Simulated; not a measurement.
**CN on Rh(111): change of the work function**

Aim: the work function of Rh(111) at several coverages of CN (top site), and the dipole that each adsorbate carries.

Main program and level: unnamed code; plane-wave DFT, PBE, built-in PAW, in the first sound run; inputs show where later runs differ.

### Step 1. Starting point

The cell holds 4 atoms: 4 Rh. Cell: a = 2.687 Å, b = 2.687 Å, c = 24.582 Å, α = 90.0°, β = 90.0°, γ = 60.0°. Vacuum lies along c.

### Step 2. The clean slab

The bare slab comes first, as the zero from which every change is counted. The two lowest layers are held at bulk places and the upper ones relax. The dipole correction removes the false field that a one-sided slab makes across the periodic vacuum, so each face gets a flat vacuum level of its own.

The input, input.yaml:

```yaml
crystal:
  lattice:
    - [2.6870057685, 0.0, 0.0]
    - [1.3435028843, 2.3270152556, 0.0]
    - [0.0, 0.0, 24.5817930688]
  atoms:
    - { symbol: Rh, position: [0.0, 0.0, 0.3661246344] }
    - { symbol: Rh, position: [0.3333333333, 0.3333333333, 0.4553748781] }
    - { symbol: Rh, position: [0.6666666667, 0.6666666667, 0.5446251219] }
    - { symbol: Rh, position: [0.0, 0.0, 0.6338753656] }
kpoints:
  mp_grid: { grid: [13, 13, 1] }
hamiltonian:
  xc: pbe
scf:
  occupations: { method: fermi_dirac, width: 0.1 }
  convergence: { dr2_threshold: 1.0e-08 }
efield:
  axis: 3
  dipole_correction: true
  ramp_position: 0.97
  ramp_width: 0.06
relax:
  f_tol: 0.02
  max_steps: 60
  constraints: [{ sites: [0, 1] }]
output:
  write_potential: true
  write_density: true
  volumetric_format: npy
```

On the command line:

```
> dft run input.yaml --threads 4 --pin off --max-ram 12288MiB --backend cpu --events-out ev --progress --plain --runs-dir out
```

Numbers of over 12 decimals in the logs are rounded to 6 here.

What it wrote:

```text
Engine: dft, aarch64-unknown-linux-gnu
Pseudopotentials: kind: paw
Pseudopotential: Rh, paw, valence charge 17, recommended cutoff 420 eV (normal), Rh.paw
Functional definition: PBE
  parameter kappa = 0.804
  parameter beta = 0.066725
  exchange = pbe_x(kappa = kappa, mu = beta*pi^2/3)
  correlation = pbe_c(beta = beta)
Crystal: 4 atoms, lattice volume = 153.703 Å³
Basis set: ecut = 420 eV, 3065 PW (Γ), exchange–correlation on 36×36×360 points (8 copies of the dense FFT grid, shifted against one another)
Bands: 41, of which v1, the nominal top of the filled ones, is band 34 counted from 1 (33 counted from 0)
Symmetry: 6 space group operations
k-points: 21 of 169 (time reversal used)
Non-local potential: Rh, projectors of the file, l = 0: 3, l = 1: 2, l = 2: 2, l = 3: 1
PAW form: soft (Blöchl's): semilocal exchange-correlation on the pseudo side does not see the compensation charge
PAW one-centre angular grid: Rh, 590 points (default); XC on 64 Gauss nodes
Initial density: superposition of atomic densities (neutral atoms: chi_scale 0, normalization atom), corrected by the library's trained network
Initial wavefunctions: pseudopotential atomic-orbital guess
Functional: x = pbe(κ = 0.804, μ = 0.219515), c = pbe(β = 0.066725)
SCF iter   1: F=—  HF=-25610.043539 eV  |F-HF|=—  |Δ(HF+E_count)|=         —  Δρ=4.00e-3  dr2=4.65e-2  ethr=1.77e-3  p=-0.000 e·Å  D=-1.92e-14 V/Å  ΔV_dip=0.00 eV  dr2_dipole=6.13e-8  V_vac-E_F(+/−)=5.00/5.00 eV  ⟨swp⟩=8.4  Hψ=4102  notcnv=0  defer=3
efield: sawtooth ramp at fractional position 0.9700 (set: `efield.ramp_position`, or a place that a band, a saddle search or an elastic batch's reference lends), width 0.0600; the density the first Hamiltonian is built on has a dipole p = -0.000 e·Å; the dipole correction subtracts the counter field D = -1.92e-14 V/Å, which shifts the + side's vacuum level by +0.00 eV against the − side's; the planar-averaged density in the ramp window peaks in size at 3.7e-6 e/Å³
preconditioner: auto → LDOS  [metal: Δε(μ)=0.012 eV  Ē_g=5.582 eV  σ=0.100 eV  W_gap=0.03  n_scr=18 (ndim 8)  ℏωp=18.0 eV  f_vac=0.588  D(μ)=6.88/eV (n_scr^D=64)  β→1.0]
SCF iter   2: F=—  HF=-25610.044463 eV  |F-HF|=—  |Δ(HF+E_count)|=   9.24e-4  Δρ=2.17e-3  dr2=3.74e-3  ethr=6.83e-5  p=-0.000 e·Å  D=-2.78e-5 V/Å  ΔV_dip=0.00 eV  dr2_dipole=3.03e-8  V_vac-E_F(+/−)=5.18/5.18 eV  ⟨swp⟩=2.2  Hψ=1504  notcnv=0  defer=4
SCF iter   3: F=—  HF=-25610.043784 eV  |F-HF|=—  |Δ(HF+E_count)|=   6.79e-4  Δρ=8.92e-4  dr2=1.98e-3  ethr=5.51e-6  p=-0.000 e·Å  D=-3.10e-6 V/Å  ΔV_dip=0.00 eV  dr2_dipole=1.68e-8  V_vac-E_F(+/−)=5.19/5.19 eV  ⟨swp⟩=3.1  Hψ=1815  notcnv=0  defer=4
SCF iter   4: F=—  HF=-25610.043554 eV  |F-HF|=—  |Δ(HF+E_count)|=   2.30e-4  Δρ=4.24e-4  dr2=4.32e-4  ethr=2.91e-6  p=-0.000 e·Å  D=-1.84e-6 V/Å  ΔV_dip=0.00 eV  dr2_dipole=6.88e-10  V_vac-E_F(+/−)=5.19/5.19 eV  ⟨swp⟩=2.0  Hψ=1177  notcnv=0  defer=4
SCF iter   5: F=—  HF=-25610.043524 eV  |F-HF|=—  |Δ(HF+E_count)|=   3.03e-5  Δρ=8.80e-5  dr2=2.42e-5  ethr=6.36e-7  p=-0.000 e·Å  D=-2.27e-6 V/Å  ΔV_dip=0.00 eV  dr2_dipole=1.12e-10  V_vac-E_F(+/−)=5.20/5.20 eV  ⟨swp⟩=1.6  Hψ=986  notcnv=0  defer=4
SCF iter   6: F=—  HF=-25610.043525 eV  |F-HF|=—  |Δ(HF+E_count)|=   1.83e-6  Δρ=2.04e-5  dr2=5.39e-7  ethr=3.56e-8  p=-0.000 e·Å  D=-1.19e-6 V/Å  ΔV_dip=0.00 eV  dr2_dipole=1.47e-11  V_vac-E_F(+/−)=5.19/5.19 eV  ⟨swp⟩=2.3  Hψ=1494  notcnv=0  defer=4
SCF iter   7: F=—  HF=-25610.043525 eV  |F-HF|=—  |Δ(HF+E_count)|=   4.42e-7  Δρ=8.03e-6  dr2=9.23e-8  ethr=7.92e-10  p=-0.000 e·Å  D=-5.73e-7 V/Å  ΔV_dip=0.00 eV  dr2_dipole=1.49e-11  V_vac-E_F(+/−)=5.19/5.19 eV  ⟨swp⟩=3.0  Hψ=1774  notcnv=0  defer=4
SCF iter   8: F=—  HF=-25610.043525 eV  |F-HF|=—  |Δ(HF+E_count)|=   1.15e-7  Δρ=3.04e-6  dr2=1.84e-8  ethr=1.36e-10  p=-0.000 e·Å  D=-2.65e-7 V/Å  ΔV_dip=0.00 eV  dr2_dipole=1.40e-12  V_vac-E_F(+/−)=5.19/5.19 eV  ⟨swp⟩=2.3  Hψ=1418  notcnv=0  defer=4
SCF iter   9: F=-25610.043525 eV  HF=-25610.043525 eV  |F-HF|=2.47e-9  |Δ(HF+E_count)|=   1.07e-8  Δρ=9.55e-7  dr2=1.74e-9  ethr=1.47e-11  p=-0.000 e·Å  D=-1.54e-7 V/Å  ΔV_dip=0.00 eV  dr2_dipole=3.58e-13  V_vac-E_F(+/−)=5.19/5.19 eV  ⟨swp⟩=10.0  Hψ=6110  notcnv=0
SCF 1 converged in 9 iterations: F = -25610.043525 eV  dr2 = 1.74e-9
  greatest PAW one-centre occupation: 1.000 electrons in one spin orbital (limit 2), on the Rh atom at site 1 (counted from 0), in its partial waves of l = 0
relax step   1: F+E_penalty+E_count = -25610.04352513 eV  Δ(F+E_penalty+E_count) = +0.000e0 eV  max|allowed force component| = 3.823e-2 eV/Å  Δτ_max = 0.0000 Å  (9 SCF iters, accepted)
Initial density: handed on by an earlier stage of this run
Initial wavefunctions: those handed on with the density
iter 1 solved again at ethr=1.93e-5 eV; its pass at ethr=3.10e-3 eV (dr2=1.32e-2 eV) is discarded
SCF iter   1: F=—  HF=-25610.043855 eV  |F-HF|=—  |Δ(HF+E_count)|=         —  Δρ=1.29e-3  dr2=1.27e-2  ethr=1.93e-5  p=-0.000 e·Å  D=-2.56e-7 V/Å  ΔV_dip=0.00 eV  dr2_dipole=4.42e-3  V_vac-E_F(+/−)=5.19/5.19 eV  ⟨swp⟩=1.2  Hψ=2305  notcnv=0  defer=4
efield: sawtooth ramp at fractional position 0.9700 (set: `efield.ramp_position`, or a place that a band, a saddle search or an elastic batch's reference lends), width 0.0600; the density the first Hamiltonian is built on has a dipole p = -0.000 e·Å; the dipole correction subtracts the counter field D = -2.56e-7 V/Å, which shifts the + side's vacuum level by +0.00 eV against the − side's; the planar-averaged density in the ramp window peaks in size at 9.4e-7 e/Å³
preconditioner: auto → LDOS  [metal: Δε(μ)=0.017 eV  Ē_g=5.591 eV  σ=0.100 eV  W_gap=0.04  n_scr=18 (ndim 8)  ℏωp=18.0 eV  f_vac=0.589  D(μ)=6.97/eV (n_scr^D=64)  β→1.0]
SCF iter   2: F=—  HF=-25610.043728 eV  |F-HF|=—  |Δ(HF+E_count)|=   1.27e-4  Δρ=4.86e-4  dr2=6.07e-4  ethr=1.87e-5  p=-0.000 e·Å  D=-4.88e-6 V/Å  ΔV_dip=0.00 eV  dr2_dipole=1.19e-4  V_vac-E_F(+/−)=5.19/5.19 eV  ⟨swp⟩=1.1  Hψ=861  notcnv=0  defer=4
SCF iter   3: F=—  HF=-25610.043650 eV  |F-HF|=—  |Δ(HF+E_count)|=   7.82e-5  Δρ=3.16e-4  dr2=2.79e-4  ethr=8.92e-7  p=0.000 e·Å  D=3.10e-4 V/Å  ΔV_dip=-0.01 eV  dr2_dipole=6.26e-5  V_vac-E_F(+/−)=5.18/5.19 eV  ⟨swp⟩=3.0  Hψ=2019  notcnv=0  defer=4
SCF iter   4: F=—  HF=-25610.043613 eV  |F-HF|=—  |Δ(HF+E_count)|=   3.75e-5  Δρ=4.64e-5  dr2=1.16e-5  ethr=4.10e-7  p=0.000 e·Å  D=1.35e-4 V/Å  ΔV_dip=-0.00 eV  dr2_dipole=2.52e-7  V_vac-E_F(+/−)=5.19/5.19 eV  ⟨swp⟩=2.0  Hψ=1240  notcnv=0  defer=4
SCF iter   5: F=—  HF=-25610.043604 eV  |F-HF|=—  |Δ(HF+E_count)|=   8.58e-6  Δρ=2.35e-5  dr2=2.19e-6  ethr=1.70e-8  p=0.000 e·Å  D=1.37e-4 V/Å  ΔV_dip=-0.00 eV  dr2_dipole=7.81e-8  V_vac-E_F(+/−)=5.19/5.19 eV  ⟨swp⟩=2.6  Hψ=1473  notcnv=0  defer=4
SCF iter   6: F=—  HF=-25610.043605 eV  |F-HF|=—  |Δ(HF+E_count)|=   9.20e-7  Δρ=7.73e-6  dr2=1.93e-7  ethr=3.22e-9  p=0.000 e·Å  D=1.42e-4 V/Å  ΔV_dip=-0.00 eV  dr2_dipole=7.02e-9  V_vac-E_F(+/−)=5.19/5.19 eV  ⟨swp⟩=1.6  Hψ=967  notcnv=0  defer=4
SCF iter   7: F=—  HF=-25610.043605 eV  |F-HF|=—  |Δ(HF+E_count)|=   9.79e-8  Δρ=2.59e-6  dr2=1.25e-8  ethr=2.84e-10  p=0.000 e·Å  D=1.43e-4 V/Å  ΔV_dip=-0.00 eV  dr2_dipole=6.29e-11  V_vac-E_F(+/−)=5.19/5.19 eV  ⟨swp⟩=2.0  Hψ=1173  notcnv=0  defer=4
SCF iter   8: F=-25610.043605 eV  HF=-25610.043605 eV  |F-HF|=7.52e-9  |Δ(HF+E_count)|=   3.56e-8  Δρ=7.58e-7  dr2=2.11e-9  ethr=1.47e-11  p=0.000 e·Å  D=1.42e-4 V/Å  ΔV_dip=-0.00 eV  dr2_dipole=5.07e-11  V_vac-E_F(+/−)=5.19/5.19 eV  ⟨swp⟩=9.8  Hψ=6264  notcnv=0
SCF 2 converged in 8 iterations: F = -25610.043605 eV  dr2 = 2.11e-9
  greatest PAW one-centre occupation: 1.000 electrons in one spin orbital (limit 2), on the Rh atom at site 2 (counted from 0), in its partial waves of l = 0
relax step   2: F+E_penalty+E_count = -25610.04360508 eV  Δ(F+E_penalty+E_count) = -7.995e-5 eV  max|allowed force component| = 2.294e-2 eV/Å  Δτ_max = 0.0121 Å  (8 SCF iters, accepted)
SCF iter   1: F=—  HF=-25610.043677 eV  |F-HF|=—  |Δ(HF+E_count)|=         —  Δρ=4.76e-4  dr2=1.74e-3  ethr=2.60e-5  p=0.000 e·Å  D=1.42e-4 V/Å  ΔV_dip=-0.00 eV  dr2_dipole=6.03e-4  V_vac-E_F(+/−)=5.19/5.19 eV  ⟨swp⟩=2.0  Hψ=1352  notcnv=0  defer=4
efield: sawtooth ramp at fractional position 0.9700 (set: `efield.ramp_position`, or a place that a band, a saddle search or an elastic batch's reference lends), width 0.0600; the density the first Hamiltonian is built on has a dipole p = 0.000 e·Å; the dipole correction subtracts the counter field D = 1.42e-4 V/Å, which shifts the + side's vacuum level by -0.00 eV against the − side's; the planar-averaged density in the ramp window peaks in size at 6.3e-7 e/Å³
preconditioner: auto → LDOS  [metal: Δε(μ)=0.016 eV  Ē_g=5.587 eV  σ=0.100 eV  W_gap=0.04  n_scr=18 (ndim 8)  ℏωp=18.0 eV  f_vac=0.589  D(μ)=6.96/eV (n_scr^D=64)  β→1.0]
SCF iter   2: F=—  HF=-25610.043670 eV  |F-HF|=—  |Δ(HF+E_count)|=   7.83e-6  Δρ=1.69e-4  dr2=6.99e-5  ethr=2.55e-6  p=0.000 e·Å  D=1.59e-4 V/Å  ΔV_dip=-0.00 eV  dr2_dipole=1.40e-5  V_vac-E_F(+/−)=5.19/5.19 eV  ⟨swp⟩=1.0  Hψ=1029  notcnv=0  defer=4
SCF iter   3: F=—  HF=-25610.043654 eV  |F-HF|=—  |Δ(HF+E_count)|=   1.59e-5  Δρ=1.09e-4  dr2=3.46e-5  ethr=1.03e-7  p=0.000 e·Å  D=3.79e-5 V/Å  ΔV_dip=-0.00 eV  dr2_dipole=7.92e-6  V_vac-E_F(+/−)=5.19/5.19 eV  ⟨swp⟩=3.4  Hψ=2060  notcnv=0  defer=4
SCF iter   4: F=—  HF=-25610.043649 eV  |F-HF|=—  |Δ(HF+E_count)|=   4.95e-6  Δρ=1.65e-5  dr2=1.55e-6  ethr=5.08e-8  p=0.000 e·Å  D=9.39e-5 V/Å  ΔV_dip=-0.00 eV  dr2_dipole=6.90e-8  V_vac-E_F(+/−)=5.19/5.19 eV  ⟨swp⟩=2.0  Hψ=1227  notcnv=0  defer=4
SCF iter   5: F=—  HF=-25610.043650 eV  |F-HF|=—  |Δ(HF+E_count)|=   8.65e-7  Δρ=8.29e-6  dr2=2.95e-7  ethr=2.27e-9  p=0.000 e·Å  D=9.39e-5 V/Å  ΔV_dip=-0.00 eV  dr2_dipole=1.22e-8  V_vac-E_F(+/−)=5.19/5.19 eV  ⟨swp⟩=2.2  Hψ=1360  notcnv=0  defer=4
SCF iter   6: F=—  HF=-25610.043650 eV  |F-HF|=—  |Δ(HF+E_count)|=   1.08e-7  Δρ=2.58e-6  dr2=2.17e-8  ethr=4.33e-10  p=0.000 e·Å  D=9.10e-5 V/Å  ΔV_dip=-0.00 eV  dr2_dipole=3.66e-10  V_vac-E_F(+/−)=5.19/5.19 eV  ⟨swp⟩=1.9  Hψ=1109  notcnv=0  defer=4
SCF iter   7: F=-25610.043650 eV  HF=-25610.043650 eV  |F-HF|=1.08e-8  |Δ(HF+E_count)|=   2.01e-8  Δρ=8.81e-7  dr2=1.66e-9  ethr=1.47e-11  p=0.000 e·Å  D=9.06e-5 V/Å  ΔV_dip=-0.00 eV  dr2_dipole=9.75e-12  V_vac-E_F(+/−)=5.19/5.19 eV  ⟨swp⟩=10.0  Hψ=6199  notcnv=0
SCF 3 converged in 7 iterations: F = -25610.043650 eV  dr2 = 1.66e-9
relax step   3: F+E_penalty+E_count = -25610.04364976 eV  Δ(F+E_penalty+E_count) = -4.468e-5 eV  max|allowed force component| = 1.035e-4 eV/Å  Δτ_max = 0.0045 Å  (7 SCF iters, accepted)
NSCF: frozen V_eff on 21 k-points
the band table was solved once a step of the walk had ended and its energy, with any forces and stress, was formed, with the checks that follow a solve (4212 applications of the Hamiltonian). They found nothing against the state; the energy, forces and stress were not computed again (output.eigenvalues in the input reference)
WARN: The output density's exchange-correlation potential varies sharply where the density is thin. Do not read a vacuum level from v_tot or v_xc, or from such a field of the output density. On a cell that repeats whose density bears no net charge and no dipole along the vacuum's axis use v_es (v_loc + v_h of the components); under efield.dipole_correction with no amplitude use v_es + v_field, which holds any externa [...]
SCF converged after 7 iterations
Free energy (F): -25610.043650 eV
Harris-Foulkes:  -25610.043650 eV  (|F-HF|=1.08e-8)
Internal energy: -25609.815160 eV  (E = F + TS)
E sigma→0 (E₀):  -25609.929405 eV
Entropy (-TS):   -0.228490 eV (-57.122 meV/atom)
Fermi energy:    4.687605 eV
Dipole field:    D = 0.000086 V/Å  (p = 0.000073 e·Å, saw-weighted, corrected)
Work function:   Φ+ = 5.1887 eV   Φ− = 5.1908 eV
Levels:          The Fermi level and band energies are counted from a zero that moves with the ramp; work functions are not
--- Per-component energies (eV) ---
  E_band       = -1527.004576
  E_kinetic    = 2290.007270
  E_local      = -122478.755841  (includes V_loc(G=0)·N_el)
  E_nonlocal   = 1421.315638
  E_hartree    = 59718.401511
  E_xc         = -884.895678
  E_vxc        = -1110.493707  (∫ρ·V_xc dr)
  E_paw        = -14348.594587  (= ΣΔE_a)
  E_vpaw       = -1085.883202  (= ΣTr[D̂ρ^β])
  E_aug_tail   = 0.003404  (compensation charges beyond the density's cutoff)
  E_efield     = 0.000000  (sawtooth field / dipole correction)
  E_vefield    = 0.000015  (∫n·V_field dr)
  E_ewald      = 48672.703123
  E_smearing   = -0.228490  (= −TS)
  E_closure    = 0.000000  (closes the sum)
  Σ components = -25610.043650   (vs F -25610.043650, Δ=0.00e0)
--- Forces (eV/Å), atoms counted from 1 ---
  atom   1  Rh    -0.00000000     0.00000000     0.03518419
  atom   2  Rh     0.00000000    -0.00000000    -0.03524708
  atom   3  Rh    -0.00000000     0.00000000    -0.00001860
  atom   4  Rh     0.00000000    -0.00000000     0.00010354
  max |Σ_I F_I| component: 2.20e-5 eV/Å
--- Band table (eV; the first three rows and the last of 21) ---
  k-point 0: bands = [... 30 lower, 2.7426, 3.6858, 3.6858, 3.9888, 3.9888, 4.7078, 4.7078, 4.8183, ... 3 higher]
  k-point 1: bands = [... 30 lower, 2.5782, 3.5790, 3.5805, 3.8986, 4.0147, 4.1723, 4.5146, 4.7052, ... 3 higher]
  k-point 2: bands = [... 30 lower, 2.8911, 3.1738, 3.3890, 3.4882, 3.7972, 4.0212, 4.6957, 4.9730, ... 3 higher]
  k-point 20: bands = [... 30 lower, 3.6475, 3.6960, 4.4483, 4.8432, 4.9474, 5.1123, 10.5336, 11.3580, ... 3 higher]
--- Relaxed structure (3 steps of the walk, 3 accepted, 0 SCFs on fresh bases) ---
  F+E_penalty+E_count = -25610.04364976 eV   max|allowed force component| = 1.035e-4 eV/Å
  atoms:
    - { symbol: Rh, position: [0.0, 0.0, 0.3661246344] }
    - { symbol: Rh, position: [0.333333, 0.333333, 0.455375] }
    - { symbol: Rh, position: [0.666667, 0.666667, 0.544510] }
    - { symbol: Rh, position: [0, 0, 0.633567] }
```

Elapsed: 11 s, on 4 threads of Arm Neoverse V1, shared host; peak memory 0.47 GiB.

Relaxation path:

```csv
step,energy less that of the first step (eV),largest force component (eV/Å)
1,0.0000,0.0382
2,-0.0001,0.0229
3,-0.0001,0.0001
```

Forces are held to the 6 operations that the run works with; a distortion that breaks them can't arise in this run.

The relaxed structure:

```xyz
4
Lattice="2.6870 0.0000 0.0000 1.3435 2.3270 0.0000 0.0000 0.0000 24.5818" Properties=species:S:1:pos:R:3
Rh    0.0000    0.0000    9.0000
Rh    1.3435    0.7757   11.1939
Rh    2.6870    1.5513   13.3850
Rh    0.0000    0.0000   15.5742
```

This step gave:

- energy at zero smearing: -25609.9294 eV
- work function, upper face: 5.189 eV
- dipole along the normal: 7.29e-5 e·Å

Running mean over 2.194 Å of the planar mean; the ramp of the sawtooth is left out. Electron's electrostatic potential energy less the Fermi level against z:

```csv
z (Å),electron's electrostatic potential energy less the Fermi level (eV)
3.5,5.19
4.0,5.19
4.5,5.19
5.0,5.19
5.5,5.17
6.0,5.12
6.5,4.93
7.0,4.18
7.5,1.01
8.0,-5.54
8.5,-11.0
9.0,-12.7
9.5,-12.9
10.0,-13.1
10.5,-13.1
11.0,-13.2
11.5,-13.3
12.0,-13.3
12.5,-13.3
13.0,-13.3
13.5,-13.2
14.0,-13.2
14.5,-13.1
15.0,-13.0
15.5,-12.8
16.0,-11.5
16.5,-6.56
17.0,0.159
17.5,3.95
18.0,4.87
18.5,5.10
19.0,5.17
19.5,5.18
20.0,5.19
20.5,5.19
21.0,5.19
21.5,5.19
```

The relaxation took 3 steps and lowered the energy by 1.2e-4 eV; the largest force on the free atoms ends at 1.0e-4 eV/Å.

The work function of the upper face is 5.19 eV.

(Continued in part 2 of 5.)

[Logs are printed without paths, hosts, clocks, repeated set-up lines and the standing remarks that a program may print on its own settings, such as how far it seeks lower states.]

[Hosts, paths, dates, database ids (printed as entryN), source tags and the programs' standing remarks are cut or masked in the printed files.]

[Maps of the electrostatic potential energy from the program leave out the sawtooth potential of an applied field or a dipole correction, so their vacuum need not be flat; planar profiles and work functions include it.]
